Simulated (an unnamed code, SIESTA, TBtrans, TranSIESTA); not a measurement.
# Self-consistent current against the zero-bias estimate: atomic chains with a guest or a stretched bond

Is it enough to integrate the zero-bias transmission over the bias window, or must the potential be solved again at each voltage?

How it was computed: SIESTA 5.4.2 with TranSIESTA and TBtrans: numerical atomic orbitals, PseudoDojo norm-conserving files converted to PSML, energy shift 0.01 Ry unless named, half-infinite leads by self-energies, 300 K. The conductance is the thermal mean of T(E) in units of G0 = 2e²/h for one cell. The bias was raised in steps, each from the density of the step before; the estimate integrates the zero-bias T(E) between Fermi functions at ±V/2. Currents hold both spins. Functional and basis are listed by row.

Results:

```
row                                    junction        level  relaxed  T(E_F) / channels  G (G0)  bias (V)  current, self-consistent  current, fixed T(E)  ratio
  1             C chain with one S atom in line     PBE, DZP       no               0.89    1.79     0.900                    125 μA               125 μA   1.00
  2               C5 chain between two B chains     PBE, DZP      yes               0.82    1.63      1.00                    121 μA               125 μA  0.966
  3                   2 Zr atoms in an Os chain     PBE, DZP       no               0.65    3.87    −0.900                   −244 μA              −256 μA  0.955
  4          Au chain with two Na atoms in line     PBE, SZP      yes               0.63   0.636      1.50                   55.5 μA              59.6 μA  0.931
  5  Sb chain with an S atom on top of one atom  PBEsol, DZP       no               0.62    1.85      1.00                    137 μA               139 μA  0.987
  6            Ti chain with one C atom in line     PBE, DZP       no               0.60    2.45    −0.900                   −156 μA              −170 μA  0.915
  7            H2 in line between two Li chains     PBE, DZP      yes               0.49   0.494     0.900                   26.6 μA              36.5 μA  0.727
  8            CO in line between two Pb chains     PBE, DZP      yes               0.37    1.11      1.50                   49.5 μA               115 μA  0.431
  9   Mo chain with one bond drawn out by 1.4 Å     PBE, DZP       no               0.20    1.17      1.50                    130 μA               134 μA  0.971
 10   Pd chain with one bond drawn out by 2.0 Å  PBEsol, DZP       no              0.056   0.223     0.700                   7.53 μA              9.38 μA  0.803
```

What this shows: At the last voltage that each sweep reached, the one shown, the fixed zero-bias T(E) gives the self-consistent current within 10 % for 7 of the 10 junctions; the ratios run from 0.431 to 1.00. It misses most for row 8 (CO in line between two Pb chains), where the self-consistent current is 0.431 times the estimate. The ratio is under 0.95 in 5 rows and over 1.05 in 0. Two things that the fixed curve leaves out can lower the current: the leads' bands slide against each other under bias and overlap less, and the bridge's levels move with the potential; they were not told apart here. Plain Ohm's law, I = G V, can be checked by hand: row 1 gives 1.79 × 77.48 µS × 0.900 V = 125 μA against 125 μA; over all rows the current is 0.382 to 1.00 times that. Junctions that pass over half of their lead's channels miss by a median factor of 1.04, the others by 1.31; the groups are small and their spreads overlap.

Caveats: Levels and top voltages differ between rows. No row is spin-polarised, though low-coordinated Mo, Os, Pd, Ti and Zr can carry moments. Lone O2, N, B, C or O guests can be open-shell. Sweeps over 0.15 electron out of balance at that voltage are left out. Ratios at lower voltages can lie on the other side of 1; relaxations ran at DZP. No spin-orbit coupling; semilocal levels. Transport is coherent: no heating, no vibrations, atoms held under bias. Of the 420 sessions of this class, the number left out whole is 136, for an early edition of the runs, faulty files, no convergence, a gapped lead or one at a band edge, G over 15 % from T(E_F), a Fermi level near vacuum, forces over 9 eV/Å or a relaxation far from its end, over 0.1 electron out of balance, couplings past the next layer or a poor join to the electrodes, a rerun that disagreed, or no guest. 63 sessions, partly the same, have records that are kept apart from joined tables.

Wall times in the study that this comes from, which may hold more runs than are used here, on shared hosts:

| program | run | level | formula | atoms | k-mesh | basis | transverse mesh | hardware | runs | wall time |
| --- | --- | --- | --- | --- | --- | --- | --- | --- | --- | --- |
| SIESTA | SCF | PBE | C | 6 | 1×1×2 | DZP | 1×1 | 1 thread of Intel Xeon Platinum 8259CL at 2.50GHz (Skylake/Cascade Lake) | 1 | 13 s |
| TranSIESTA | SCF | PBE | C16S | 17 | 1×1×2 | DZP | 1×1 | 1 thread of Intel Xeon Platinum 8259CL at 2.50GHz (Skylake/Cascade Lake) | 2 | 1.7 to 1.8 min each |
| TBtrans | transmission | PBE | C16S | 17 | 1×1×2 | DZP | 1×1 | 1 thread of Intel Xeon Platinum 8259CL at 2.50GHz (Skylake/Cascade Lake) | 4 | 9.6 to 13 s each |
| SIESTA | relaxation | PBE | B14C5; NaAu5; Pb10CO | 12 to 19 | 1×1×3 to 1×1×4 | DZP | – | 4 MPI ranks of Arm Neoverse V2 | 3 | 86 s to 4.8 min each |
| SIESTA | SCF | PBE | B; Au; Pb | 3 to 5 | 1×1×2 | DZP; SZP | 1×1 | 4 MPI ranks of Arm Neoverse V2 | 3 | 2.4 to 4.7 s each |
| TranSIESTA | SCF | PBE | B14C5; NaAu5; Pb10CO | 12 to 19 | 1×1×2 | DZP; SZP | 1×1 | 4 MPI ranks of Arm Neoverse V2 | 6 | 11 to 34 s each |
| TBtrans | transmission | PBE | B14C5; NaAu5; Pb10CO | 12 to 19 | 1×1×2 | DZP; SZP | 1×1 | 4 MPI ranks of Arm Neoverse V2 | 20 | 0.92 to 1.6 s each |
| SIESTA | SCF | PBE | Os | 4 | 1×1×2 | DZP | 1×1 | 2 MPI ranks of Arm Neoverse V2 | 1 | 6.4 s |
| TranSIESTA | SCF | PBE | ZrOs6 | 14 | 1×1×2 | DZP | 1×1 | 2 MPI ranks of Arm Neoverse V2 | 2 | 50 to 54 s each |
| TBtrans | transmission | PBE | ZrOs6 | 14 | 1×1×2 | DZP | 1×1 | 2 MPI ranks of Arm Neoverse V2 | 4 | 4.4 s each |
| SIESTA | SCF | PBEsol | Sb; Pd | 3 | 1×1×2 | DZP | 1×1 | 2 MPI ranks of Arm Neoverse V1 | 2 | 6.4 to 6.7 s each |
| TranSIESTA | SCF | PBEsol | Sb11S; Pd | 10 to 12 | 1×1×2 | DZP | 1×1 | 2 MPI ranks of Arm Neoverse V1 | 4 | 22 to 51 s each |
| TBtrans | transmission | PBEsol | Sb11S; Pd | 10 to 12 | 1×1×2 | DZP | 1×1 | 2 MPI ranks of Arm Neoverse V1 | 11 | 2.4 to 2.5 s each |
| SIESTA | SCF | PBE | Ti | 4 | 1×1×2 | DZP | 1×1 | 2 MPI ranks of Arm Neoverse V1 | 1 | 10 s |
| TranSIESTA | SCF | PBE | Ti12C | 13 | 1×1×2 | DZP | 1×1 | 2 MPI ranks of Arm Neoverse V1 | 2 | 40 to 67 s each |
| TBtrans | transmission | PBE | Ti12C | 13 | 1×1×2 | DZP | 1×1 | 2 MPI ranks of Arm Neoverse V1 | 4 | 4.8 to 5 s each |
| SIESTA | relaxation | PBE | Li5H | 12 | 1×1×3 | DZP | – | 2 MPI ranks of Intel Xeon Platinum 8375C at 2.90GHz (Ice Lake) | 1 | 5 min |
| SIESTA | SCF | PBE | Li | 3 | 1×1×2 | DZP | 1×1 | 2 MPI ranks of Intel Xeon Platinum 8375C at 2.90GHz (Ice Lake) | 1 | 6.3 s |
| TranSIESTA | SCF | PBE | Li5H | 12 | 1×1×2 | DZP | 1×1 | 2 MPI ranks of Intel Xeon Platinum 8375C at 2.90GHz (Ice Lake) | 2 | 43 to 46 s each |
| TBtrans | transmission | PBE | Li5H | 12 | 1×1×2 | DZP | 1×1 | 2 MPI ranks of Intel Xeon Platinum 8375C at 2.90GHz (Ice Lake) | 4 | 0.89 to 1.1 s each |
| SIESTA | SCF | PBE | Mo | 4 | 1×1×2 | DZP | 1×1 | 4 MPI ranks of Arm Neoverse V1 | 1 | 4.8 s |
| TranSIESTA | SCF | PBE | Mo | 12 | 1×1×2 | DZP | 1×1 | 4 MPI ranks of Arm Neoverse V1 | 2 | 29 to 35 s each |
| TBtrans | transmission | PBE | Mo | 12 | 1×1×2 | DZP | 1×1 | 4 MPI ranks of Arm Neoverse V1 | 7 | 2.8 to 2.9 s each |

Each time is that of one step. Some steps read the files of earlier runs, which need not all be listed here.

[Logs are printed without paths, hosts, clocks, repeated set-up lines and the standing remarks that a program may print on its own settings, such as how far it seeks lower states.]
